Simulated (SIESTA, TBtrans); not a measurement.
# Green-function transport: 21 atomic layers of Ge(001), Ge-terminated, between Pt(100) leads (relaxed at zero bias, lead layers held), part 3 of 3

Aim: how much does the transmission of 21 atomic layers of Ge(001), Ge-terminated, between Pt(100) leads (relaxed at zero bias, lead layers held) hang on the level of theory, and what does each level cost? The current runs along the third cell vector; the first and last atoms are layers of the leads.

SIESTA 5.4.2 and TBtrans 5.4.2; PBE, numerical atomic orbitals (DZP), PseudoDojo norm-conserving files converted to PSML; other levels are named step by step (the session's first sound run).

So far, conductance (G₀): step 5 (transmission at zero bias, case PBE, DZP, periodic) 0.0445. Also open channels of the lead: step 5 4.06.

## (6) Self-consistent junction, 0 V, case basis SZP

This step: PBE, numerical atomic orbitals (SZP), PseudoDojo norm-conserving files converted to PSML; periodic run of the junction (SIESTA 5.4.2).

Changed here: basis SZP. A smaller basis is cheaper as a rule and a larger one more complete; the conductance shows what that is worth. The electrode was run again at this level first.

Contents of DEV.fdf:

```
SystemLabel DEV
NumberOfAtoms 47
NumberOfSpecies 2
%block ChemicalSpeciesLabel
  1 78 Pt
  2 32 Ge
%endblock ChemicalSpeciesLabel
LatticeConstant 1.0 Ang
%block LatticeVectors
  3.970000 0.000000 0.000000
  0.000000 3.970000 0.000000
  0.000000 0.000000 56.756095
%endblock LatticeVectors
AtomicCoordinatesFormat Ang
%block AtomicCoordinatesAndAtomicSpecies
  0.000000 0.000000 0.992500 1
  1.985000 1.985000 0.992500 1
  1.985000 0.000000 2.977500 1
  0.000000 1.985000 2.977500 1
  0.000000 0.000000 4.962500 1
  1.985000 1.985000 4.962500 1
  1.985000 0.000000 6.947500 1
  0.000000 1.985000 6.947500 1
  0.000000 -0.000000 8.927372 1
  1.985000 1.985000 8.911133 1
  1.984999 0.000000 10.867769 1
  -0.000000 1.985000 10.979702 1
  0.000001 -0.000002 12.507292 2
  1.985000 0.000001 14.208202 2
  1.985000 1.985001 15.659878 2
  -0.000001 1.984998 17.142904 2
  0.000002 -0.000000 18.585892 2
  1.985001 0.000001 20.046103 2
  1.985001 1.985000 21.502864 2
  -0.000000 1.985000 22.972068 2
  0.000000 -0.000001 24.442028 2
  1.985000 -0.000001 25.914105 2
  1.985000 1.984999 27.385910 2
  -0.000000 1.985000 28.857834 2
  -0.000001 0.000000 30.329918 2
  1.985000 -0.000000 31.799969 2
  1.984999 1.984998 33.269217 2
  -0.000000 1.985000 34.726056 2
  0.000001 -0.000002 36.187229 2
  1.985000 0.000001 37.629713 2
  1.985001 1.984999 39.112654 2
  0.000001 1.985000 40.559457 2
  0.000001 -0.000000 42.269438 2
  1.985000 0.000000 43.789538 1
  0.000000 1.985000 43.899856 1
  0.000001 -0.000000 45.848564 1
  1.985000 1.985000 45.862184 1
  1.985001 -0.000001 47.847798 1
  0.000001 1.985000 47.827748 1
  0.000000 0.000000 49.808595 1
  1.985000 1.985000 49.808595 1
  1.985000 0.000000 51.793595 1
  0.000000 1.985000 51.793595 1
  0.000000 0.000000 53.778595 1
  1.985000 1.985000 53.778595 1
  1.985000 0.000000 55.763595 1
  0.000000 1.985000 55.763595 1
%endblock AtomicCoordinatesAndAtomicSpecies
XC.Functional GGA
XC.Authors PBE
PAO.BasisSize SZP
PAO.EnergyShift 0.01 Ry
PAO.SplitNorm 0.15
Mesh.Cutoff 300 Ry
ElectronicTemperature 300 K
Spin non-polarized
MaxSCFIterations 200
SCF.MustConverge true
SCF.DM.Tolerance 0.0001
SCF.H.Tolerance 0.001 eV
SCF.Mixer.Method Pulay
SCF.Mixer.Weight 0.05
SCF.Mixer.History 10
WriteMullikenPop 1
%block kgrid.MonkhorstPack
  6 0 0 0.0
  0 6 0 0.0
  0 0 2 0.0
%endblock kgrid.MonkhorstPack
%block TS.Elecs
  Left
  Right
%endblock TS.Elecs
%block TS.Elec.Left
  HS ELEC.TSHS
  DM-init bulk
  chemical-potential Left
  semi-inf-direction -A3
  electrode-position 1
  bulk true
  Eta 0.0001 eV
  Out-of-core true
  tbt.Out-of-core false
%endblock TS.Elec.Left
%block TS.Elec.Right
  HS ELEC.TSHS
  DM-init bulk
  chemical-potential Right
  semi-inf-direction +A3
  electrode-position end -1
  bulk true
  Eta 0.0001 eV
  Out-of-core true
  tbt.Out-of-core false
%endblock TS.Elec.Right
%block TS.ChemPots
  Left
  Right
%endblock TS.ChemPots
%block TS.ChemPot.Left
  mu V/2
  contour.eq
    begin
      C-Left
      T-Left
    end
%endblock TS.ChemPot.Left
%block TS.Contour.C-Left
  part circle
  from -120.0 eV + V/2 to -10 kT + V/2
  points 40
  method g-legendre
%endblock TS.Contour.C-Left
%block TS.Contour.T-Left
  part tail
  from prev to inf
  points 10
  method g-fermi
%endblock TS.Contour.T-Left
%block TS.ChemPot.Right
  mu -V/2
  contour.eq
    begin
      C-Right
      T-Right
    end
%endblock TS.ChemPot.Right
%block TS.Contour.C-Right
  part circle
  from -120.0 eV - V/2 to -10 kT - V/2
  points 40
  method g-legendre
%endblock TS.Contour.C-Right
%block TS.Contour.T-Right
  part tail
  from prev to inf
  points 10
  method g-fermi
%endblock TS.Contour.T-Right
TS.Elecs.Neglect.Principal true
TS.Contours.Eq.Pole 2.5 eV
%block TS.Contours.nEq
  neq
%endblock TS.Contours.nEq
%block TS.Contour.nEq.neq
  part line
  from -|V|/2 - 5 kT to |V|/2 + 5 kT
  delta 0.02 eV
  method mid-rule
%endblock TS.Contour.nEq.neq
Diag.ParallelOverK true
SaveElectrostaticPotential true
DM.UseSaveDM true
SolutionMethod diagon
TS.HS.Save true
```

Started as:

```console
$ OMP_NUM_THREADS=1 mpirun -n 4 siesta DEV.fdf > szp.scf0.out
```

The log of the run:

```text
[...]
initatomlists: Number of atoms, orbitals, and projectors:     47   632  1210
siesta: k-grid: Number of k-points = 46
Attempting to read DM from file... Failed...
InitMesh: MESH = 48 x 48 x 600 = 1382400
[...]
iscf     Eharris(eV)        E_KS(eV)     FreeEng(eV)     dDmax    Ef(eV) dHmax(eV)
[...]
scf:   46  -143371.287444  -143371.287443  -143371.449141  0.000042 -3.060744  0.003323
   scf:   47  -143371.287442  -143371.287443  -143371.449141  0.000024 -3.060702  0.002102
   scf:   48  -143371.287443  -143371.287443  -143371.449141  0.000007 -3.060718  0.001285
   scf:   49  -143371.287441  -143371.287442  -143371.449141  0.000008 -3.060705  0.000852
[...]
SCF Convergence by DM+H criterion
max |DM_out - DM_in|         :     0.0000077697
max |H_out - H_in|      (eV) :     0.0008518513
SCF cycle converged after 49 iterations
siesta:         Total = -143371.287442
siesta:         Fermi =      -3.060705
Job completed
```

Run time: 12 min. Hardware: 4 MPI ranks of Arm Neoverse V1, shared host; peak memory 1.6 GiB.

Numbers from this step:

| Quantity | Value |
| --- | --- |
| free energy | -143371.4491 eV |
| Fermi energy | -3.061 eV |
| orbitals | 632 |
| lead step | -0.008494 eV |

Counted from each run's Fermi level, the end layer's on-site energies lie 0.0085 eV from those of the bulk electrode, a small step on average. The largest force on an atom between the electrode layers is 0.68 eV/Å.

## (7) Transmission at zero bias, case basis SZP

This step: PBE, numerical atomic orbitals (SZP), PseudoDojo norm-conserving files converted to PSML; Hamiltonian of the periodic cell between leads' self-energies (TBtrans 5.4.2).

Contents of TBT.fdf:

```
TS.Voltage 0 eV
TBT.HS DEV.TSHS
%block TBT.k
  8 0 0 0.0
  0 8 0 0.0
  0 0 1 0.0
%endblock TBT.k
%block TBT.Contour.line
  from -1.02 eV to 1.02 eV
  delta 0.04 eV
  method mid-rule
%endblock TBT.Contour.line
TBT.T.Bulk true
TBT.DOS.Gf true
TBT.T.Eig 3
TBT.Elecs.Eta 0.0001 eV
%include DEV.fdf
```

Started as:

```console
$ OMP_NUM_THREADS=1 mpirun -n 4 tbtrans TBT.fdf > szp.tbt0.out
```

The log of the run:

```text
[set-up: chosen lines alone; mixer, timer, moment and ruler lines and repeats of a warning are left out throughout]
                           *  WELCOME TO TBtrans  *
reinit: Reading from file TBT.fdf
reinit: System Label: DEV
tbt: Number of transport k-points = 34
tbt: Electronic temperature (reference)             =  300.0000 K
tbt: No applied bias
tbt:           >> Electrodes <<
tbt: >> Left
tbt:   Chemical shift                               =    0.000000 eV
tbt:   Electronic temperature                       =  300.000000 K
[...]
tbt:   Electronic temperature                       =  300.000000 K
tbt:   Electrode self-energy imaginary Eta          =  0.1000E-03 eV
ts:              >> TBtrans contour <<
 Left principal cell is perfect!
 Right principal cell is perfect!
Region (31): [A]-device
  [ 9 -- 39 ]
  [ 1 -- 8 ]
  [ 9 -- 14 ]
  [ 40 -- 47 ]
  [ 33 -- 39 ]
Region (7): [TRI] device region
tbt: [memory] sum of electrode and sparse: 12.635 MB
tbt: Estimated file size of DEV.TBT.nc: 4.228 MB
[...]
Currents (ensure entire Fermi function window):
Left -> Right, V [V] / I [A]:  0.00000     V /  0.00000     A
Left -> Right, V [V] / P [W]:  0.00000     V /  0.00000     W
```

Wall time 60 s (4 MPI ranks); peak memory 0.23 GiB.

Numbers from this step:

| Property | Result |
| --- | --- |
| transmission at the Fermi level | 0.04783 |
| conductance | 0.04148 G₀ |
| conductance per area | 2.04e13 S/m² |

One spin. Transmission against energy, zero at the Fermi level:

| energy (eV) | transmission |
| --- | --- |
| -1.000 | 0.225 |
| -0.960 | 0.251 |
| -0.920 | 0.194 |
| -0.880 | 0.148 |
| -0.800 | 0.133 |
| -0.720 | 0.125 |
| -0.640 | 0.149 |
| -0.600 | 0.133 |
| -0.520 | 0.0763 |
| -0.440 | 0.0591 |
| -0.360 | 0.0301 |
| -0.320 | 0.0273 |
| -0.280 | 0.0660 |
| -0.240 | 0.0238 |
| -0.160 | 0.0277 |
| -0.120 | 0.0272 |
| -0.040 | 0.0481 |
| 0.000 | 0.0478 |
| 0.040 | 0.0362 |
| 0.120 | 0.0261 |
| 0.160 | 0.0242 |
| 0.240 | 0.0241 |
| 0.320 | 0.0338 |
| 0.360 | 0.0446 |
| 0.440 | 0.0741 |
| 0.520 | 0.119 |
| 0.600 | 0.156 |
| 0.640 | 0.164 |
| 0.720 | 0.160 |
| 0.800 | 0.159 |
| 0.880 | 0.193 |
| 0.920 | 0.217 |
| 1.000 | 0.293 |

The conductance is 0.0415 G0, 6.9 % under that of the case PBE, DZP, periodic. That is a thermal mean; T at the Fermi level itself gives 0.0478 G0, and T(E) is not smooth near it. The largest eigenchannels at the Fermi level pass 0.034, 0.0074 and 0.0066 (means over the transverse mesh). A single transverse k-point gives 57 % of T at the Fermi level, so the value hangs on the mesh. Per area that is a resistance of 0.0490 Ω µm².

## (8) Levels compared

This step: transmission of one junction over levels of basis, functional and code, with cost (SIESTA post-processed).

The levels are set side by side. They share one geometry, unless a row names other leads, so they differ by the settings that each row names.

Times from shared hosts. Ladder, by row:

| level | program | T at E_F, sum over listed spins | conductance (G0) | r.m.s. of T(E) from the first row | core-minutes, all zero-bias steps |
| --- | --- | --- | --- | --- | --- |
| PBE, DZP, periodic | TBtrans | 0.05606 | 0.04454 | 0 | 124.9 |
| basis SZP | TBtrans | 0.04783 | 0.04148 | 0.01557 | 52.17 |

1e-10 stands for smaller values and for energies where a level's lead has no channel. Transmission against energy, zero at the Fermi level:

| energy (eV) | PBE, DZP, periodic | basis SZP |
| --- | --- | --- |
| -1.000 | 0.249 | 0.225 |
| -0.920 | 0.190 | 0.194 |
| -0.880 | 0.151 | 0.148 |
| -0.800 | 0.118 | 0.133 |
| -0.720 | 0.126 | 0.125 |
| -0.680 | 0.192 | 0.140 |
| -0.640 | 0.154 | 0.149 |
| -0.600 | 0.150 | 0.133 |
| -0.520 | 0.0886 | 0.0763 |
| -0.440 | 0.0602 | 0.0591 |
| -0.360 | 0.0310 | 0.0301 |
| -0.320 | 0.0277 | 0.0273 |
| -0.240 | 0.0242 | 0.0238 |
| -0.160 | 0.0268 | 0.0277 |
| -0.120 | 0.0263 | 0.0272 |
| -0.040 | 0.0446 | 0.0481 |
| 0.000 | 0.0561 | 0.0478 |
| 0.040 | 0.0404 | 0.0362 |
| 0.120 | 0.0285 | 0.0261 |
| 0.160 | 0.0273 | 0.0242 |
| 0.240 | 0.0291 | 0.0241 |
| 0.320 | 0.0445 | 0.0338 |
| 0.360 | 0.0582 | 0.0446 |
| 0.440 | 0.0899 | 0.0741 |
| 0.520 | 0.153 | 0.119 |
| 0.600 | 0.162 | 0.156 |
| 0.640 | 0.166 | 0.164 |
| 0.720 | 0.155 | 0.160 |
| 0.800 | 0.170 | 0.159 |
| 0.880 | 0.217 | 0.193 |
| 0.920 | 0.228 | 0.217 |
| 1.000 | 0.276 | 0.293 |

## (9) Outcome

| Quantity | Value |
| --- | --- |
| conductance, PBE, DZP, periodic | 0.0445 G₀ |
| conductance, basis SZP | 0.0415 G₀ |
| largest force component left on a free atom in the relaxation shown, at its settings | 0.0906 eV/Å |

What this shows: The conductance is 0.0445 G0 by PBE, DZP, periodic and spans 0.0415 (basis SZP) to 0.0445 G0 (PBE, DZP, periodic) over the 2 levels of the ladder counted here; side tests aren't counted. So the choice hardly matters here. In the case PBE, DZP, periodic the junction passes 1.1 % of what the lead's channels allow. Among rungs that give a conductance the cost spans 52 to 125 core-minutes on shared hosts, where costs within about 30 % count as alike and the number of cycles enters too; among the ladder's rungs the cheapest within 10 % of the conductance by PBE, DZP, periodic is basis SZP, a match at the Fermi level that need not hold over the whole curve. In the case PBE, DZP, periodic T(E) doesn't run one way near the Fermi level; it lies from 0.030 to 0.056 within 0.08 eV. The transverse mesh and the energy step were not refined, so the conductance is not shown to be converged. The barrier is strained to the lead's lattice, with one termination and registry; semilocal functionals give it too small a gap. Spin-orbit coupling is left out. Of the session's 8 records, 1 is not shown: repeated electrode runs and relaxations, cycles of the same form as earlier ones, some side tests of settings, or summaries that rest on unsound runs.

[Logs are printed without paths, hosts, clocks, repeated set-up lines and the standing remarks that a program may print on its own settings, such as how far it seeks lower states.]

[Hosts, paths, dates, database ids (printed as entryN), source tags and the programs' standing remarks are cut or masked in the printed files.]

[The hand estimate by Mott's formula is printed only where it lies within 25 % of the full integral.]
